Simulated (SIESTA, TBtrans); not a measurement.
# Transport through 17 atomic layers of GaP(001), P-terminated, between Pt(100) leads (relaxed at zero bias, lead layers held), part 2 of 3

A study of how the conductance of 17 atomic layers of GaP(001), P-terminated, between Pt(100) leads (relaxed at zero bias, lead layers held) changes with the level of theory. The current runs along the third cell vector; the first and last atoms are layers of the leads.

SIESTA 5.4.2 and TBtrans 5.4.2; PBE, numerical atomic orbitals (DZP), PseudoDojo norm-conserving files converted to PSML; other levels are named step by step (the session's first sound run).

So far. Step 2 (Relaxing the channel): The path lists 4 of the run's 5 geometries; the energy of the last one is missing from the table. From the first geometry to the last the energy changes by -0.409 eV. Step 3 (Bulk run of the lead): SIESTA lists orbital radii in bohr. The longest on the lead's atoms, 6.39 bohr, is 3.38 Å, so two such orbitals overlap up to 6.77 Å; the nearest atoms of layers two apart are 10.12 Å apart.

**4. The junction at zero bias, case PBE, DZP, periodic**

This step: PBE, numerical atomic orbitals (DZP), PseudoDojo norm-conserving files converted to PSML; periodic run of the junction (SIESTA 5.4.2).

System of this step: 17 atomic layers of GaP(001), P-terminated, between Pt(100) leads as built, then relaxed. The cell holds 43 atoms: 26 Pt, 9 P and 8 Ga. Cell: a = 3.970 Å, b = 3.970 Å, c = 48.556 Å, α = 90.0°, β = 90.0°, γ = 90.0°. Regions: left electrode layer, 8 atoms (8 Pt); scattering region, 27 atoms (10 Pt, 9 P and 8 Ga); right electrode layer, 8 atoms (8 Pt). The structure's axis is c.

The junction runs as a periodic cell, and its Hamiltonian is saved for the transmission.

Contents of DEV.fdf:

```
SystemLabel DEV
NumberOfAtoms 43
NumberOfSpecies 3
%block ChemicalSpeciesLabel
  1 78 Pt
  2 15 P
  3 31 Ga
%endblock ChemicalSpeciesLabel
LatticeConstant 1.0 Ang
%block LatticeVectors
  3.970000 0.000000 0.000000
  0.000000 3.970000 0.000000
  0.000000 0.000000 48.556437
%endblock LatticeVectors
AtomicCoordinatesFormat Ang
%block AtomicCoordinatesAndAtomicSpecies
  0.000000 0.000000 0.992500 1
  1.985000 1.985000 0.992500 1
  1.985000 0.000000 2.977500 1
  0.000000 1.985000 2.977500 1
  0.000000 0.000000 4.962500 1
  1.985000 1.985000 4.962500 1
  1.985000 0.000000 6.947500 1
  0.000000 1.985000 6.947500 1
  -0.000000 -0.000000 8.951507 1
  1.985000 1.985000 8.895652 1
  1.985000 -0.000000 10.936824 1
  -0.000000 1.985000 11.033710 1
  0.000000 0.000000 12.353571 2
  1.985000 -0.000000 13.820057 3
  1.985000 1.985000 15.151385 2
  0.000000 1.985000 16.513720 3
  0.000000 0.000000 17.869244 2
  1.985000 0.000000 19.225074 3
  1.985000 1.985000 20.577459 2
  -0.000000 1.985000 21.931733 3
  0.000000 0.000000 23.285522 2
  1.985000 -0.000000 24.639040 3
  1.985000 1.985000 25.993675 2
  -0.000000 1.985000 27.345980 3
  0.000000 0.000000 28.702075 2
  1.985000 -0.000000 30.057819 3
  1.985000 1.985000 31.420205 2
  0.000000 1.985000 32.751204 3
  0.000000 0.000000 34.217752 2
  1.985000 0.000000 35.539363 1
  -0.000000 1.985000 35.633562 1
  0.000000 0.000000 37.624456 1
  1.985000 1.985000 37.680116 1
  1.985000 0.000000 39.645305 1
  -0.000000 1.985000 39.627147 1
  0.000000 0.000000 41.608937 1
  1.985000 1.985000 41.608937 1
  1.985000 0.000000 43.593937 1
  0.000000 1.985000 43.593937 1
  0.000000 0.000000 45.578937 1
  1.985000 1.985000 45.578937 1
  1.985000 0.000000 47.563937 1
  0.000000 1.985000 47.563937 1
%endblock AtomicCoordinatesAndAtomicSpecies
XC.Functional GGA
XC.Authors PBE
PAO.BasisSize DZP
PAO.EnergyShift 0.01 Ry
PAO.SplitNorm 0.15
Mesh.Cutoff 300 Ry
ElectronicTemperature 300 K
Spin non-polarized
MaxSCFIterations 200
SCF.MustConverge true
SCF.DM.Tolerance 0.0001
SCF.H.Tolerance 0.001 eV
SCF.Mixer.Method Pulay
SCF.Mixer.Weight 0.05
SCF.Mixer.History 10
WriteMullikenPop 1
%block kgrid.MonkhorstPack
  8 0 0 0.0
  0 8 0 0.0
  0 0 2 0.0
%endblock kgrid.MonkhorstPack
%block TS.Elecs
  Left
  Right
%endblock TS.Elecs
%block TS.Elec.Left
  HS ELEC.TSHS
  DM-init bulk
  chemical-potential Left
  semi-inf-direction -A3
  electrode-position 1
  bulk true
  Eta 0.0001 eV
  Out-of-core false
  tbt.Out-of-core false
%endblock TS.Elec.Left
%block TS.Elec.Right
  HS ELEC.TSHS
  DM-init bulk
  chemical-potential Right
  semi-inf-direction +A3
  electrode-position end -1
  bulk true
  Eta 0.0001 eV
  Out-of-core false
  tbt.Out-of-core false
%endblock TS.Elec.Right
%block TS.ChemPots
  Left
  Right
%endblock TS.ChemPots
%block TS.ChemPot.Left
  mu V/2
  contour.eq
    begin
      C-Left
      T-Left
    end
%endblock TS.ChemPot.Left
%block TS.Contour.C-Left
  part circle
  from -120.0 eV + V/2 to -10 kT + V/2
  points 40
  method g-legendre
%endblock TS.Contour.C-Left
%block TS.Contour.T-Left
  part tail
  from prev to inf
  points 10
  method g-fermi
%endblock TS.Contour.T-Left
%block TS.ChemPot.Right
  mu -V/2
  contour.eq
    begin
      C-Right
      T-Right
    end
%endblock TS.ChemPot.Right
%block TS.Contour.C-Right
  part circle
  from -120.0 eV - V/2 to -10 kT - V/2
  points 40
  method g-legendre
%endblock TS.Contour.C-Right
%block TS.Contour.T-Right
  part tail
  from prev to inf
  points 10
  method g-fermi
%endblock TS.Contour.T-Right
TS.Elecs.Neglect.Principal true
TS.Contours.Eq.Pole 2.5 eV
%block TS.Contours.nEq
  neq
%endblock TS.Contours.nEq
%block TS.Contour.nEq.neq
  part line
  from -|V|/2 - 5 kT to |V|/2 + 5 kT
  delta 0.02 eV
  method mid-rule
%endblock TS.Contour.nEq.neq
Diag.ParallelOverK true
SaveElectrostaticPotential true
DM.UseSaveDM true
SolutionMethod diagon
TS.HS.Save true
```

Command:

```sh
OMP_NUM_THREADS=1 mpirun -n 4 siesta DEV.fdf > periodic.scf0.out
```

Log:

```text
[set-up: chosen lines alone; mixer, timer, moment and ruler lines and repeats of a warning are left out throughout]
                           *  WELCOME TO SIESTA  *
reinit: Reading from file DEV.fdf
reinit: System Label: DEV
Semicore shell(s) with  8 electrons included in the valence for Pt
Semicore shell(s) with 10 electrons included in the valence for Ga
# WARNING: This information might be incomplete!
siesta: System type = bulk
initatomlists: Number of atoms, orbitals, and projectors:     43   755  1138
redata: Spin configuration                          = none
redata: Mesh Cutoff                                 =   300.0000 Ry
redata: Max. number of SCF Iter                     =      200
Total number of electrons:   617.000000
siesta: k-grid: Number of k-points = 77
Attempting to read DM from file... Failed...
InitMesh: MESH = 48 x 48 x 512 = 1179648
InitMesh: Mesh cutoff (required, used) =   300.000   307.290 Ry
[...]
iscf     Eharris(eV)        E_KS(eV)     FreeEng(eV)     dDmax    Ef(eV) dHmax(eV)
   scf:    1   -71758.935759   -97733.506760   -97733.590629  1.032502 -0.214458828.663477
   scf:    2  2564575.664017   715727.473111   715727.444432 66.673552 -6.209152**********
   scf:    3  -195314.140589  -102256.447529  -102256.488757 66.830153 -1.942870709.884603
   scf:    4  -108748.353621  -108016.792465  -108016.877676  0.818455 -2.446175409.708109
   scf:    5  -110759.397820  -109640.590225  -109640.691401  0.152524 -2.402411258.444415
   scf:    6  -107169.919194  -109931.805632  -109931.871209  0.520566 -1.640231223.414054
   scf:    7  -110472.709649  -110250.919369  -110251.000133  0.227464 -1.556317172.657936
   scf:    8  -110800.633530  -110631.421701  -110631.531038  0.191000 -1.758800 56.978482
   scf:    9  -110667.525415  -110673.775936  -110673.870921  0.123295 -1.882909 10.574262
   scf:   10  -108390.952741  -109919.858255  -109919.934286  0.270949 -1.636905239.188001
   scf:   11  -110534.544653  -110567.867958  -110567.978607  0.436093 -2.009696 85.990056
   scf:   12  -110559.722870  -110616.183287  -110616.287632  0.113694 -2.223105 42.111330
   scf:   13  -110715.864049  -110674.199513  -110674.309283  0.066919 -2.300345 29.795334
   scf:   14  -110704.264434  -110700.398461  -110700.508083  0.073191 -2.351424 14.259386
   scf:   15  -110704.600850  -110703.553106  -110703.664089  0.044739 -2.442044  8.099087
   scf:   16  -110702.378157  -110703.384324  -110703.499153  0.053094 -2.551073  7.240901
   scf:   17  -110702.187073  -110704.042198  -110704.156686  0.019259 -2.575080  9.366171
   scf:   18  -110704.832717  -110704.461043  -110704.574628  0.004628 -2.601731  8.000345
   scf:   19  -110704.795086  -110704.635915  -110704.749033  0.003061 -2.620479  7.221276
   scf:   20  -110705.052958  -110704.855476  -110704.968070  0.003378 -2.643974  6.147479
   scf:   21  -110704.403800  -110704.696647  -110704.810050  0.014367 -2.648732  6.817123
   scf:   22  -110704.348781  -110704.945928  -110705.057845  0.038745 -2.662956  5.941200
   scf:   23  -110705.542748  -110705.401518  -110705.512561  0.016458 -2.734437  1.373907
   scf:   24  -110705.432079  -110705.434317  -110705.545241  0.005936 -2.761357  0.418926
   scf:   25  -110705.437175  -110705.437973  -110705.548823  0.001385 -2.764052  0.390810
   scf:   26  -110705.444010  -110705.442459  -110705.553502  0.001170 -2.757196  0.156466
   scf:   27  -110705.440680  -110705.442500  -110705.553608  0.001159 -2.750195  0.273396
   scf:   28  -110705.443000  -110705.443970  -110705.555002  0.001873 -2.760982  0.117651
   scf:   29  -110705.444227  -110705.444189  -110705.555279  0.000431 -2.760198  0.022417
   scf:   30  -110705.444208  -110705.444207  -110705.555309  0.000087 -2.759912  0.025206
   scf:   31  -110705.444243  -110705.444232  -110705.555349  0.000285 -2.760262  0.029591
   scf:   32  -110705.444283  -110705.444263  -110705.555389  0.000394 -2.761166  0.021346
   scf:   33  -110705.444292  -110705.444279  -110705.555406  0.000158 -2.761361  0.012315
   scf:   34  -110705.444289  -110705.444287  -110705.555420  0.000249 -2.761600  0.005185
   scf:   35  -110705.444275  -110705.444282  -110705.555424  0.000086 -2.761543  0.006419
   scf:   36  -110705.444284  -110705.444283  -110705.555425  0.000028 -2.761531  0.004394
   scf:   37  -110705.444279  -110705.444281  -110705.555425  0.000046 -2.761584  0.002730
   scf:   38  -110705.444283  -110705.444282  -110705.555425  0.000015 -2.761553  0.002842
   scf:   39  -110705.444281  -110705.444282  -110705.555426  0.000025 -2.761565  0.002569
   scf:   40  -110705.444280  -110705.444281  -110705.555426  0.000045 -2.761599  0.001674
   scf:   41  -110705.444278  -110705.444279  -110705.555426  0.000046 -2.761685  0.001083
   scf:   42  -110705.444278  -110705.444279  -110705.555427  0.000018 -2.761693  0.001128
   scf:   43  -110705.444277  -110705.444278  -110705.555427  0.000013 -2.761710  0.000408
SCF Convergence by DM+H criterion
max |DM_out - DM_in|         :     0.0000125425
max |H_out - H_in|      (eV) :     0.0004079716
SCF cycle converged after 43 iterations
[...]
siesta: E_KS(eV) =          -110705.4443
[...]
Max    0.293147    constrained
[...]
siesta: Final energy (eV):
siesta:  Band Struct. =  -17585.400454
siesta:       Kinetic =   40618.733399
siesta:       Hartree =  468334.212424
siesta:         Edftu =       0.000000
siesta:       Eso     =       0.000000
siesta:    Ext. field =       0.000000
siesta:         Exch. =  -20552.981788
siesta:         Corr. =   -1313.686274
siesta:     Bulk bias =       0.000000
siesta:   Exch.-corr. =  -21866.668062
siesta:  Ion-electron = -979341.384806
siesta:       Ion-ion =  381549.662767
siesta:       Ekinion =       0.000000
siesta: D3 dispersion =       0.000000
siesta:         Total = -110705.444278
siesta:         Fermi =      -2.761710
[...]
WARNING: BASIS_ENTHALPY and BASIS_HARRIS_ENTHALPY files are deprecated. They will be removed in future releases.
[...]
Job completed
Job completed
```

It took 24 min on 4 MPI ranks of Arm Neoverse V2, shared host; peak memory 1.9 GiB.

Numbers from this step:

```yaml
free_energy: -110705.5554 eV
fermi_energy: -2.762 eV
orbitals: 755
lead_step: 0.004285 eV
```

This run is periodic; the leads' self-energies come in only at the next step. Counted from each run's Fermi level, the end layer's on-site energies lie 0.0043 eV from those of the bulk electrode, a small step on average.

**5. Transmission at zero bias, case PBE, DZP, periodic**

This step: PBE, numerical atomic orbitals (DZP), PseudoDojo norm-conserving files converted to PSML; Hamiltonian of the periodic cell between leads' self-energies (TBtrans 5.4.2).

T(E) comes from the Green function of the saved Hamiltonian with both leads attached, energy by energy.

Contents of TBT.fdf:

```
TS.Voltage 0 eV
TBT.HS DEV.TSHS
%block TBT.k
  14 0 0 0.0
  0 14 0 0.0
  0 0 1 0.0
%endblock TBT.k
%block TBT.Contour.line
  from -1.02 eV to 1.02 eV
  delta 0.04 eV
  method mid-rule
%endblock TBT.Contour.line
TBT.T.Bulk true
TBT.DOS.Gf true
TBT.T.Eig 0
TBT.Elecs.Eta 0.0001 eV
%include DEV.fdf
```

Command:

```sh
OMP_NUM_THREADS=1 mpirun -n 4 tbtrans TBT.fdf > periodic.tbt0.out
```

Log:

```text
[set-up: chosen lines alone; mixer, timer, moment and ruler lines and repeats of a warning are left out throughout]
                           *  WELCOME TO TBtrans  *
reinit: Reading from file TBT.fdf
reinit: System Label: DEV
tbt: Number of transport k-points = 100
tbt: Electronic temperature (reference)             =  300.0000 K
tbt: No applied bias
tbt:           >> Electrodes <<
tbt: >> Left
tbt:   Chemical shift                               =    0.000000 eV
tbt:   Electronic temperature                       =  300.000000 K
tbt:   Electrode self-energy imaginary Eta          =  0.1000E-03 eV
tbt: >> Right
tbt:   Chemical shift                               =    0.000000 eV
tbt:   Electronic temperature                       =  300.000000 K
tbt:   Electrode self-energy imaginary Eta          =  0.1000E-03 eV
ts:              >> TBtrans contour <<
 Left principal cell is perfect!
 Right principal cell is perfect!
Region (27): [A]-device
  [ 9 -- 35 ]
  [ 1 -- 8 ]
  [ 9 -- 14 ]
  [ 36 -- 43 ]
  [ 29 -- 35 ]
Region (5): [TRI] device region
tbt: [memory] sum of electrode and sparse: 17.385 MB
tbt: Estimated file size of DEV.TBT.nc: 14.758 MB
[...]
Currents (ensure entire Fermi function window):
Left -> Right, V [V] / I [A]:  0.00000     V /  0.00000     A
Left -> Right, V [V] / P [W]:  0.00000     V /  0.00000     W
```

Run time: 7.5 min. Hardware: 4 MPI ranks; peak memory 0.26 GiB.

This step gave:

```
transmission at the Fermi level : 0.002067
open channels of the lead       : 4.118
conductance                     : 0.002112 G₀
conductance per area            : 1.04e12 S/m²
```

One spin. Table of transmission by energy, zero at the Fermi level:

```csv
energy (eV),transmission
-1.000,0.00557
-0.920,0.00432
-0.880,0.00369
-0.800,0.00280
-0.720,0.00241
-0.640,0.00218
-0.600,0.00214
-0.520,0.00216
-0.440,0.00194
-0.360,0.00194
-0.320,0.00192
-0.240,0.00200
-0.160,0.00223
-0.120,0.00204
-0.040,0.00198
0.000,0.00207
0.040,0.00214
0.120,0.00258
0.160,0.00347
0.240,0.00324
0.280,0.0222
0.320,0.00409
0.360,0.00236
0.440,0.00257
0.520,0.00317
0.600,0.00467
0.640,0.00618
0.720,0.0227
0.800,0.0417
0.840,0.0534
0.880,0.0341
0.920,0.0412
1.000,0.0833
```

At the mean Fermi level; k in fractions of b1, b2. Transmission by k, the first 40 of 100 rows:

```csv
k1,k2,weight,t
-0.4286,0,0.0102,0.002022
-0.3571,0,0.0102,0.002168
-0.2857,0,0.0102,0.002751
-0.2143,0,0.0102,0.001322
-0.1429,0,0.0102,0.005364
-0.07143,0,0.0102,0.02537
0,0,0.005102,0.1707
0.5,0,0.005102,0.003096
-0.4286,0.07143,0.0102,0.002522
-0.3571,0.07143,0.0102,6.55e-4
-0.2857,0.07143,0.0102,0.002415
-0.2143,0.07143,0.0102,7.40e-4
-0.1429,0.07143,0.0102,3.29e-4
-0.07143,0.07143,0.0102,1.68e-4
0,0.07143,0.0102,0.02331
0.07143,0.07143,0.0102,1.68e-4
0.1429,0.07143,0.0102,3.29e-4
0.2143,0.07143,0.0102,7.40e-4
0.2857,0.07143,0.0102,0.002415
0.3571,0.07143,0.0102,6.55e-4
0.4286,0.07143,0.0102,0.002522
0.5,0.07143,0.0102,6.48e-4
-0.4286,0.1429,0.0102,2.78e-6
-0.3571,0.1429,0.0102,7.59e-6
-0.2857,0.1429,0.0102,1.24e-5
-0.2143,0.1429,0.0102,9.16e-4
-0.1429,0.1429,0.0102,5.09e-4
-0.07143,0.1429,0.0102,2.76e-4
0,0.1429,0.0102,0.004937
0.07143,0.1429,0.0102,2.76e-4
0.1429,0.1429,0.0102,5.09e-4
0.2143,0.1429,0.0102,9.16e-4
0.2857,0.1429,0.0102,1.24e-5
0.3571,0.1429,0.0102,7.59e-6
0.4286,0.1429,0.0102,2.78e-6
0.5,0.1429,0.0102,1.74e-6
-0.4286,0.2143,0.0102,5.54e-7
-0.3571,0.2143,0.0102,3.75e-6
-0.2857,0.2143,0.0102,5.08e-5
-0.2143,0.2143,0.0102,2.83e-4
```

Mulliken DOS an atom, one spin over height of the atomic layer and energy from the Fermi level.

Ten even steps from '0' (0.00 states/eV) to '9' (1.31 states/eV), each cell a mean:
```
1110000000000000001110
1110010112121100001111
1110000111111100001111
1110000000000000001111
1100000000000000000111
1100000000000000000111
9110000000000000001122
3211000000000000011233
4211000000000000011234
5211000000000000011246
6311000000000000011357
7311000000000000011368
7411000000000000011469
7311000000000000011369
7310000000000000001367
6300000000000000000355
6310000000000000000365
7300000000000000000365
6300000000000000000354
6300000000000000000354
5300000000000000000364
6310000000000000001465
```
Columns: height of the atomic layer (Å) from 8.92 to 39.6 (not evenly spaced); rows upwards: energy from the Fermi level (eV) from -1 to 1.

One spin. Open channels of the lead against energy, zero at the Fermi level:

```csv
energy (eV),open channels of the lead
-1.000,3.94
-0.960,3.92
-0.880,3.98
-0.840,3.83
-0.800,3.92
-0.720,4.00
-0.680,3.92
-0.640,4.12
-0.560,4.46
-0.520,4.26
-0.440,4.26
-0.400,4.26
-0.360,4.38
-0.280,4.67
-0.240,4.79
-0.200,5.02
-0.120,4.89
-0.080,4.75
-0.040,4.44
0.000,4.12
0.040,3.74
0.080,3.53
0.120,3.07
0.200,2.47
0.240,2.45
0.280,2.37
0.360,1.88
0.400,1.86
0.440,1.87
0.520,1.58
0.560,1.58
0.640,1.70
0.680,1.74
0.720,1.78
0.800,1.70
0.840,1.70
0.880,1.70
0.960,1.70
1.000,1.70
```

One spin; device region. Density of states, device against energy, zero at the Fermi level; read off at these points:

```csv
energy (eV),"density of states, device (states/eV)"
-1.000,7.30
-0.960,7.74
-0.920,7.04
-0.880,6.37
-0.800,6.44
-0.720,6.26
-0.640,7.19
-0.600,7.98
-0.520,7.59
-0.440,7.03
-0.360,8.13
-0.320,8.32
-0.240,8.85
-0.160,9.71
-0.120,9.11
-0.040,8.12
0.000,8.27
0.040,6.96
0.120,7.10
0.160,6.71
0.240,5.35
0.320,5.69
0.360,3.66
0.440,8.20
0.520,2.57
0.600,2.51
0.640,2.75
0.720,3.26
0.800,2.78
0.840,8.80
0.880,2.46
0.920,2.93
1.000,3.07
```

The conductance is 0.00211 G0. A single transverse k-point gives 42 % of T at the Fermi level, so the value hangs on the mesh. By hand: With G0 = 2e²/h = 77.48 µS, G = 0.00211 × 77.48 µS = 0.164 µS, a resistance of 6.11 MΩ a cell. Per area that is a resistance of 0.963 Ω µm². The largest transmission lies at normal incidence, 0.17.

[end of part 2 of 3]

[Logs are printed without paths, hosts, clocks, repeated set-up lines and the standing remarks that a program may print on its own settings, such as how far it seeks lower states.]

[Hosts, paths, dates, database ids (printed as entryN), source tags and the programs' standing remarks are cut or masked in the printed files.]

[The hand estimate by Mott's formula is printed only where it lies within 25 % of the full integral.]
